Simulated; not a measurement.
# Pt(111) / 5.0 Å / 5 layers Re(0001) / 4.5 Å / Pt(111) under bias, part 2 of 2

How does Pt(111) / 5.0 Å / 5 layers Re(0001) / 4.5 Å / Pt(111) conduct as the bias rises, and where does the voltage fall?

unnamed code; plane-wave DFT, PBE, PAW files; density and current solved under bias between two reservoirs (Landauer), atoms on ideal sites; PAW set soft_1.

So far. Step 2 (With a voltage probe of 25 meV): The biased cycles converged, and the potential of a lead differs from one period to the next by at most 29 meV, within some hundredths of an eV as wanted.

### Step 3. Coherent transport alone

The probe is taken away, which leaves coherent transport: elastic scattering and the film's resonances stay, the loss of phase and energy in the film goes, and states bound in the film are filled by rule, by the side they lie on.

File input.yaml:

```yaml
crystal:
  lattice:
    - [2.7731313745, 0.0, 0.0]
    - [-1.3865656872, 2.4016022183, 0.0]
    - [0.0, 0.0, 77.6223243239]
  atoms:
    - { symbol: Pt, position: [0.0, 0.0, 0.0901802421] }
    - { symbol: Pt, position: [0.3333333333, 0.6666666667, 0.1193503591] }
    - { symbol: Pt, position: [0.6666666667, 0.3333333333, 0.1485204762] }
    - { symbol: Pt, position: [0.0, 0.0, 0.1776905932] }
    - { symbol: Pt, position: [0.3333333333, 0.6666666667, 0.2068607103] }
    - { symbol: Pt, position: [0.6666666667, 0.3333333333, 0.2360308273] }
    - { symbol: Pt, position: [0.0, 0.0, 0.2652009444] }
    - { symbol: Pt, position: [0.3333333333, 0.6666666667, 0.2943710614] }
    - { symbol: Pt, position: [0.6666666667, 0.3333333333, 0.3235411784] }
    - { symbol: Pt, position: [0.0, 0.0, 0.3527112955] }
    - { symbol: Pt, position: [0.3333333333, 0.6666666667, 0.3818814125] }
    - { symbol: Re, position: [0.6666666667, 0.3333333333, 0.4462958712] }
    - { symbol: Re, position: [0.3333333333, 0.6666666667, 0.4747582971] }
    - { symbol: Re, position: [0.6666666667, 0.3333333333, 0.5032207229] }
    - { symbol: Re, position: [0.3333333333, 0.6666666667, 0.5316831488] }
    - { symbol: Re, position: [0.6666666667, 0.3333333333, 0.5601455747] }
    - { symbol: Pt, position: [0.0, 0.0, 0.6181185875] }
    - { symbol: Pt, position: [0.3333333333, 0.6666666667, 0.6472887045] }
    - { symbol: Pt, position: [0.6666666667, 0.3333333333, 0.6764588216] }
    - { symbol: Pt, position: [0.0, 0.0, 0.7056289386] }
    - { symbol: Pt, position: [0.3333333333, 0.6666666667, 0.7347990556] }
    - { symbol: Pt, position: [0.6666666667, 0.3333333333, 0.7639691727] }
    - { symbol: Pt, position: [0.0, 0.0, 0.7931392897] }
    - { symbol: Pt, position: [0.3333333333, 0.6666666667, 0.8223094068] }
    - { symbol: Pt, position: [0.6666666667, 0.3333333333, 0.8514795238] }
    - { symbol: Pt, position: [0.0, 0.0, 0.8806496409] }
    - { symbol: Pt, position: [0.3333333333, 0.6666666667, 0.9098197579] }
kpoints:
  mp_grid: { grid: [8, 8, 1] }
hamiltonian:
  xc: pbe
  pseudopotentials: { kind: paw, paw: { folder: soft_1 } }
scf:
  occupations: { method: fermi_dirac, width: 0.1 }
  max_iter: 80
output:
  current_voltage:
    leads: [[4, 5], [20, 21]]
    bias: [0.5]
    kmesh: [16, 16]
    de: 0.036
    electrode_ends: [10, 16]
  write_potential: true
  write_density: true
  volumetric_format: npy
```

Run with:

```bash
> dft run input.yaml --threads 4 --pin off --max-ram 15360MiB --backend cpu --events-out ev --progress --plain --runs-dir out
```

Numbers of over 12 decimals in the logs are rounded to 6 here.

What it wrote:

```text
[...]
Crystal: 27 atoms, lattice volume = 516.961 Å³
Basis set: ecut = 420 eV, 10171 PW (Γ)
Bands: 283, of which v1, the nominal top of the filled ones, is band 236 counted from 1 (235 counted from 0)
Symmetry: 6 space group operations
[...]
k-points: 10 of 64 (time reversal used)
[...]
SCF iter   1: F=—  HF=-329908.144683 eV  |F-HF|=—  |Δ(HF+E_count)|=         —  Δρ=1.17e-1  dr2=8.02e3  ethr=3.10e-3  ⟨swp⟩=6.6  Hψ=10211  notcnv=0  defer=75
[...]
SCF iter  13: F=-329885.567184 eV  HF=-329885.567184 eV  |F-HF|=4.74e-8  |Δ(HF+E_count)|=   6.05e-9  Δρ=1.96e-6  dr2=5.37e-8  ethr=2.12e-11  ⟨swp⟩=11.9  Hψ=9566  notcnv=0
SCF 1 converged in 13 iterations: F = -329885.567184 eV  dr2 = 5.37e-8
[...]
bias +0 V, iteration  1: dr2 1.85e-1 eV, mean Fermi level 17.2480 eV
bias +0 V, iteration  2: dr2 7.48e-3 eV, mean Fermi level 17.2466 eV
bias +0 V, iteration  3: dr2 2.36e-3 eV, mean Fermi level 17.2479 eV
bias +0 V, iteration  4: dr2 3.79e-4 eV, mean Fermi level 17.2486 eV
bias +0 V, iteration  5: dr2 1.04e-4 eV, mean Fermi level 17.2493 eV
bias +0 V, iteration  6: dr2 1.36e-5 eV, mean Fermi level 17.2491 eV
bias +0 V, iteration  7: dr2 6.10e-6 eV, mean Fermi level 17.2491 eV
bias +0 V, iteration  8: dr2 2.80e-7 eV, mean Fermi level 17.2490 eV
bias +0 V, iteration  9: dr2 7.04e-8 eV, mean Fermi level 17.2490 eV
bias +0.5 V, iteration  1: dr2 3.02e3 eV, mean Fermi level 17.2882 eV
bias +0.5 V, iteration  2: dr2 5.64e2 eV, mean Fermi level 17.2717 eV
bias +0.5 V, iteration  3: dr2 4.12e0 eV, mean Fermi level 17.2603 eV
bias +0.5 V, iteration  4: dr2 2.49e0 eV, mean Fermi level 17.2634 eV
bias +0.5 V, iteration  5: dr2 1.56e0 eV, mean Fermi level 17.2557 eV
bias +0.5 V, iteration  6: dr2 1.64e0 eV, mean Fermi level 17.2573 eV
bias +0.5 V, iteration  7: dr2 9.73e-2 eV, mean Fermi level 17.2566 eV
bias +0.5 V, iteration  8: dr2 8.80e-2 eV, mean Fermi level 17.2569 eV
bias +0.5 V, iteration  9: dr2 6.11e-4 eV, mean Fermi level 17.2572 eV
bias +0.5 V, iteration 10: dr2 7.25e-4 eV, mean Fermi level 17.2575 eV
bias +0.5 V, iteration 11: dr2 5.45e-4 eV, mean Fermi level 17.2575 eV
bias +0.5 V, iteration 12: dr2 2.46e-4 eV, mean Fermi level 17.2574 eV
bias +0.5 V, iteration 13: dr2 7.01e-5 eV, mean Fermi level 17.2573 eV
bias +0.5 V, iteration 14: dr2 5.25e-6 eV, mean Fermi level 17.2573 eV
bias +0.5 V, iteration 15: dr2 5.06e-7 eV, mean Fermi level 17.2573 eV
bias +0.5 V, iteration 16: dr2 1.43e-8 eV, mean Fermi level 17.2573 eV
transmission: 183 of 1830 steps passed
transmission: 366 of 1830 steps passed
[...]
transmission: 1830 of 1830 steps passed
[...]
SCF converged after 13 iterations
Free energy (F): -329885.567184 eV
[...]
Internal energy: -329884.067978 eV  (E = F + TS)
E sigma→0 (E₀):  -329884.817581 eV
Entropy (-TS):   -1.499206 eV (-55.526 meV/atom)
Fermi energy:    17.244770 eV
[...]
--- Band table (eV; the first three rows and the last of 10) ---
  k-point 0: bands = [... 232 lower, 16.0392, 16.1166, 16.1803, 16.3312, 16.3312, 16.3330, 16.3330, 16.3337, ... 43 higher]
  k-point 1: bands = [... 232 lower, 16.1662, 16.1849, 16.2434, 16.2453, 16.2732, 16.3686, 16.3693, 16.4303, ... 43 higher]
  k-point 2: bands = [... 232 lower, 16.2934, 16.2967, 16.4554, 16.4560, 16.5423, 16.7384, 16.7391, 16.9085, ... 43 higher]
  k-point 9: bands = [... 232 lower, 17.2809, 17.2964, 17.2990, 17.3014, 18.3715, 19.3298, 19.3450, 20.0102, ... 43 higher]
--- Current–voltage curve ---
[...]
electrodes : end at 29.64 and 47.98 Å
  density    : 302 bands, filled at a thermal energy of 1.000e-1 eV; current at 300 K
[...]
+0.5     1.8860e-6           1.3336e-6            1.9168e-6      5.9236e-11     +0.494           2.39e-3           29.2   16
  At 0 V the conductance is 4.1868e-6 S, 6.2866e13 S/m².
  At 0.5 V, more electrons lie in bound states, which couple to no lead and are filled by their side, than have moved since 0 V: before a thin film that holds them the field can be low. See output.current_voltage.electrode_ends.
```

The job ended after 11 min (4 threads of Arm Neoverse V1, shared host; peak memory 3.7 GiB; 39 min of CPU time).

This step gave:

* conductance at 0 V: 6.29e13 S/m²
* conductance at 0 V per cell: 0.05404 G₀
* current at 0.5 V: 1.89e-6 A
* voltage drop at 0.5 V: 0.4942 V
* I/V at the lowest positive bias, per cell: 0.04868 G₀

Cell area 6.660 Å². Current through one cell, I against bias:

```csv
bias (V),"current through one cell, I (μA)"
0.000,0
0.500,1.89
```

Curves for up to five of the biases; the window between the two Fermi levels is ±V/2. Table of transmission per spin, zone mean by energy, zero at the mean Fermi level; read off at these points:

```csv
energy (eV),0 V,0.5 V
-0.540,-,0.0293
-0.504,-,0.0271
-0.468,-,0.0598
-0.432,-,0.0780
-0.396,-,0.0908
-0.360,-,0.0966
-0.324,-,0.0805
-0.288,0.0856,0.0801
-0.252,0.0669,0.0595
-0.216,0.0648,0.0509
-0.180,0.0587,0.0703
-0.144,0.0557,0.0502
-0.108,0.0801,0.0352
-0.072,0.0526,0.0310
-0.036,0.0742,0.0266
0.000,0.0392,0.0319
0.036,0.0440,0.0934
0.072,0.0627,0.0748
0.108,0.0737,0.0720
0.144,0.0411,0.0229
0.180,0.0398,0.0202
0.216,0.0510,0.0250
0.252,0.0451,0.0377
0.288,0.0303,0.0553
0.324,-,0.0851
0.360,-,0.118
0.396,-,0.119
0.432,-,0.103
0.468,-,0.0839
0.504,-,0.0874
0.540,-,0.0509
```

Open channels of the leads at 0 V, zone mean against energy, zero at the Fermi level:

```csv
energy (eV),channels left,channels right
-0.288,1.91,1.91
-0.252,1.91,1.91
-0.216,1.81,1.81
-0.180,2,2
-0.144,2.05,2.05
-0.108,1.98,1.98
-0.072,2,2
-0.036,1.98,1.98
0.000,1.84,1.84
0.036,1.82,1.82
0.072,1.62,1.62
0.108,1.35,1.35
0.144,1.30,1.30
0.180,1.23,1.23
0.216,1.16,1.16
0.252,1.07,1.09
0.288,1.07,1.07
```

The Hartree potential energy less that at 0 V, planar mean, 0.5 V by z:

```csv
z (Å),"Hartree potential energy less that at 0 V, planar mean, 0.5 V (eV)"
0.0,0.0052
2.5,0.121
5.0,0.232
7.5,0.258
10.0,0.258
12.5,0.257
15.0,0.256
17.5,0.255
20.0,0.254
22.5,0.256
25.0,0.258
27.5,0.257
30.0,0.255
32.5,0.152
35.0,0.0857
37.5,-0.0240
40.0,-0.0775
42.5,-0.127
45.0,-0.151
47.5,-0.236
50.0,-0.240
52.5,-0.241
55.0,-0.240
57.5,-0.240
60.0,-0.239
62.5,-0.239
65.0,-0.241
67.5,-0.241
70.0,-0.241
72.5,-0.224
75.0,-0.116
```

The conductance at 0 V is 6.3e13 S/m², 9.0 % under the 6.9e13 S/m² of the last finished run.

### Step 4. Summary of results

```json
{
  "conductance at 0 V, with the probe": "6.9e13 S/m²",
  "current density at 0.5 V, with the probe": "3.63e13 A/m²",
  "voltage drop at 0.5 V, with the probe": "0.492 V"
}
```

In words: With the voltage probe the junction passes 3.6e13 A/m² at 0.5 V and has a conductance of 6.9e13 S/m² at 0 V. With 0.059 G0 per surface cell the junction lies between tunnelling and contact. 98.4 % of the bias falls between the cuts in the two leads at 0.5 V, the rest at the reservoirs. On every other k-point the current with the probe differs by up to 9.7 % (at 0.5 V), a sign, though no proof, that the mesh serves. On every other k-point the current without the probe differs by up to 29 % (at 0.5 V), so the mesh isn't converged. With the voltage probe the current at 0.5 V is 1.28 times that of coherent transport alone, a difference no larger than the currents' own change on the half mesh. Spin-orbit coupling is left out, which matters for Pt and Re. Re(0001) is stretched by 0.45 % in plane to fit Pt(111), at its own atomic volume.

[Logs are printed without paths, hosts, clocks, repeated set-up lines and the standing remarks that a program may print on its own settings, such as how far it seeks lower states.]

[Hosts, paths, dates, database ids (printed as entryN), source tags and the programs' standing remarks are cut or masked in the printed files.]
